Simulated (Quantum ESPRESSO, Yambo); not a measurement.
# AlN (honeycomb monolayer): G0W0 on several meshes in Yambo, part 2 of 2

How does the mesh move the gap of AlN (honeycomb monolayer)?

Quantum ESPRESSO 7.5 and Yambo 5.3.0; PBE and many-body steps on it, plane waves. Known limits of the many-body steps: not at the basis limit.

So far. Step 4 (9×9×1): The gap on the mesh goes from 2.91 eV to 5.21 eV, a correction of +2.30 eV. Step 5 (Empty states on the mesh, 6×6×1 mesh, 148 bands): On this mesh the gap is 2.906 eV.

## (6) Conversion and set-up

This step: Yambo 5.3.0; conversion and set-up on PBE, plane waves, norm-conserving pseudopotentials.

Run with:

```bash
(cd o/x.save; p2y > p2y.log; mv SAVE ../..); yambo > setup.log
```

The program printed:

```text
 Yambo, version 5.3.0

 [02] CORE Variables Setup
 =========================

  [02.01] Unit cells
  ==================

  Cell kind             :  HCP
  Atoms in the cell     :  Al  N
  number of Al atoms    :  1
  number of N  atoms    :  1

  List of atomic masses
  Mass of Al    :  26.98200
  Mass of N     :  14.00700

  List of atomic coordinates    : [cc]
  Al1       : -0.10652E-09   3.4121       13.228      order 1
  N1       :   2.95493   1.70603  13.22808  order 2

  Alat factors          :   5.90986   5.11809  26.45617 [a.u.]
  Direct lattice volume :  800.2257 [a.u.]
[...]
BZ  Q-points                                      :   36

 K/Q-points units:
 rlu = crystal or reduced units; cc = cartesian coordinates; iku = interal k-units

 Q [1]          [rlu]:  0.000000  0.000000  0.000000
 Q [2]          [rlu]:  0.95628E-17  0.16667       0.0000
 Q [3]          [rlu]:  0.19126E-16  0.33333       0.0000
 Q [4]          [rlu]: -0.28688E-16 -0.50000       0.0000
 Q [5]          [rlu]:  0.166667  0.166667  0.000000
 Q [6]          [rlu]:  0.166667  0.333333  0.000000
 Q [7]          [rlu]:  0.333333  0.333333  0.000000

  [03.01] X indexes
  =================

   [03.01.01] Sigma indexes
   ========================

 [06] Game Over & Game summary
```

## (7) 6×6×1

This step: G0W0 on PBE, plane waves, norm-conserving pseudopotentials.

Input file gw11.in:

```
HF_and_locXC
gw0
dyson
ppa
em1d
rim_cut
rim_w
RandQpts= 3000000
RandGvec= 100 RL
CUTGeo= "slab z"
RandGvecW= 9 RL
EXXRLvcs= 72 Ry
VXCRLvcs= 288 Ry
Chimod= "HARTREE"
% BndsRnXp
 1 | 148 |
%
NGsBlkXp= 13 Ry
% LongDrXp
 1 | 1 | 0 |
%
% GbndRnge
 1 | 148 |
%
DysSolver= "n"
ExtendOut
PPAPntXp= 27.21138 eV
% QPkrange
 7 | 7 | 3 | 6 |
 1 | 1 | 3 | 6 |
%
```

Run with:

```bash
OMP_NUM_THREADS=1 mpirun -n 4 yambo -F gw11.in -J gw11 -C gw11 > gw11.log
```

The program printed:

```text
 Yambo, version 5.3.0

 [02] CORE Variables Setup
 =========================

  [... cell, symmetries and grids as in the set-up ...]

  [02.05] Energies & Occupations
  ==============================

  [X] === General ===
  [X] Electronic Temperature                        :  0.000000  0.000000 [eV K]
  [X] Bosonic    Temperature                        :  0.000000  0.000000 [eV K]
  [X] Finite Temperature mode                       : no
  [X] El. density                                   :  0.67464E+23 [cm-3]
  [X] Fermi Level                                   : -3.132387 [eV]

  [X] === Gaps and Widths ===
  [X] Conduction Band Min                           :  2.906104 [eV]
  [X] Valence Band Max                              :  0.000000 [eV]
  [X] Filled Bands                                  :   4
  [X] Empty Bands                                   :    5  148
  [X] Direct Gap                                    :  3.616069 [eV]
  [X] Direct Gap localized at k                     :  1
  [X] Indirect Gap                                  :  2.906104 [eV]
  [X] Indirect Gap between kpts                     :   7   1
  [X] Last valence band width                       :  1.221349 [eV]
  [X] 1st conduction band width                     :  3.103940 [eV]

 [03] Transferred momenta grid and indexing
 ==========================================

 IBZ Q-points                                      :   7
 BZ  Q-points                                      :   36

 K/Q-points units:
 rlu = crystal or reduced units; cc = cartesian coordinates; iku = interal k-units

 Q [1]          [rlu]:  0.000000  0.000000  0.000000
 Q [2]          [rlu]:  0.95628E-17  0.16667       0.0000
 Q [3]          [rlu]:  0.19126E-16  0.33333       0.0000
[...]
RL volume               :  0.309975 [a.u.]
  Integrated volume       :  0.309965 [a.u.]

  [09.03] RIM integrals
  =====================

  Comparison between head Wc = W - v averages: < Wc > [au] RIM-W/RIM

   < -Wc [Q = 1] > 0.155337E-1 0.778028E-5 * < -Wc [Q = 2] > 0.003130 0.002954
   < -Wc [Q = 3] > 0.542340E-3 0.529778E-3 * < -Wc [Q = 4] > 0.175999E-3 0.173408E-3
   < -Wc [Q = 5] > 0.800807E-3 0.779376E-3 * < -Wc [Q = 6] > 0.255890E-3 0.252414E-3
   < -Wc [Q = 7] > 0.121455E-3 0.120660E-3

  Comparison between head Wc = W - v averages: < Wc > [au] RIM-W/RIM

   < -Wc [G = 1,G`=0] > 0.155337E-1 0.778028E-5 * < -Wc [G = 2,G`=0] >-0.001805 0.000000
   < -Wc [G = 3,G`=0] >-0.001805 0.000000 * < -Wc [G = 4,G`=0] > 0.158034E-3  0.00000
   < -Wc [G = 5,G`=0] > 0.158034E-3  0.00000 * < -Wc [G = 6,G`=0] >-0.682277E-4  0.00000
   < -Wc [G = 7,G`=0] >-0.682277E-4  0.00000 * < -Wc [G = 8,G`=0] > 0.360735E-5  0.00000
   < -Wc [G = 9,G`=0] > 0.360735E-5  0.00000

 [10] G0W0 (W PPA)
 =================

 [  GW  ] Bands range     :    1  148
 [GW/PPA] G damping       :  0.100000 [eV]

 QP @ state[ 1 ] K range:  1  1
 QP @ state[ 1 ] b range:   3   6
 QP @ state[ 2 ] K range:   7   7
 QP @ state[ 2 ] b range:   3   6

  Sc/G bands                                       :    1  148
  Sc/G damping                                     :  0.100000 ev
  Sc bands terminator                              : no
  Sx RL components                                 :   8177

  QP @ state[ 1 ] K range                          :  1  1
  QP @ state[ 1 ] b range                          :   3   6
  QP @ state[ 2 ] K range                          :   7   7
  QP @ state[ 2 ] b range                          :   3   6
  GF energies kind                                 : Perdew, Burke & Ernzerhof(X)+Perdew, Burke & Ernzerhof(C)
  GF WF`s kind                                     : Perdew, Burke & Ernzerhof(X)+Perdew, Burke & Ernzerhof(C)
  Xs energies kind                                 : Perdew, Burke & Ernzerhof(X)+Perdew, Burke & Ernzerhof(C)
  Xs WF`s kind                                     : Perdew, Burke & Ernzerhof(X)+Perdew, Burke & Ernzerhof(C)

 [14] Game Over & Game summary
```

This step gave:

- G0W0 gap on the points computed: 5.220 eV
- starting gap on the mesh: 2.906 eV
- k of the valence top: 0.3333, 0.3333, 0
- k of the conduction bottom: 0, 0, 0
- least direct G0W0 gap on the computed points: 5.838 eV
- Z at the valence top: 0.7872
- Z at the conduction bottom: 0.8656

Against G0W0 in Yambo (9×9×1 mesh, 148 bands, screening to 176.9 eV, Godby-Needs plasmon pole), the gap moves by +0.013 eV.

## (8) The runs together

| run | mesh | bands | screening cutoff (eV) | DFT gap (eV) | gap on the mesh (eV) | direct (eV) |
| --- | --- | --- | --- | --- | --- | --- |
| 9×9×1 | 9×9×1 | 148 | 176.9 | 2.906 | 5.207 | 5.820 |
| 6×6×1 | 6×6×1 | 148 | 176.9 | 2.906 | 5.220 | 5.838 |

## (9) What came out

* 9×9×1: 5.207 eV
* 6×6×1: 5.220 eV
* known limits: not at the basis limit

**Reading.** 6×6×1: +0.013 eV against 9×9×1. Bands and cutoff are finite, so the gap is not at the basis limit. The miss can reach some tenths of an eV and take either sign; the mesh is an error of its own. In the G0W0 runs levels were corrected at 2 k points alone, so a gap called «on the mesh» is the least over those, and an edge elsewhere would be missed.

[Paths, hosts, dates, memory and timing lines, banners, echoed tables and standing remarks are left out of the program output.]

[Logs are printed without paths, hosts, clocks, repeated set-up lines and the standing remarks that a program may print on its own settings, such as how far it seeks lower states.]

[Runs of the session that timed out or met a known fault of the program may be left out.]

[Hosts, paths, dates, database ids (printed as entryN), source tags and the programs' standing remarks are cut or masked in the printed files.]
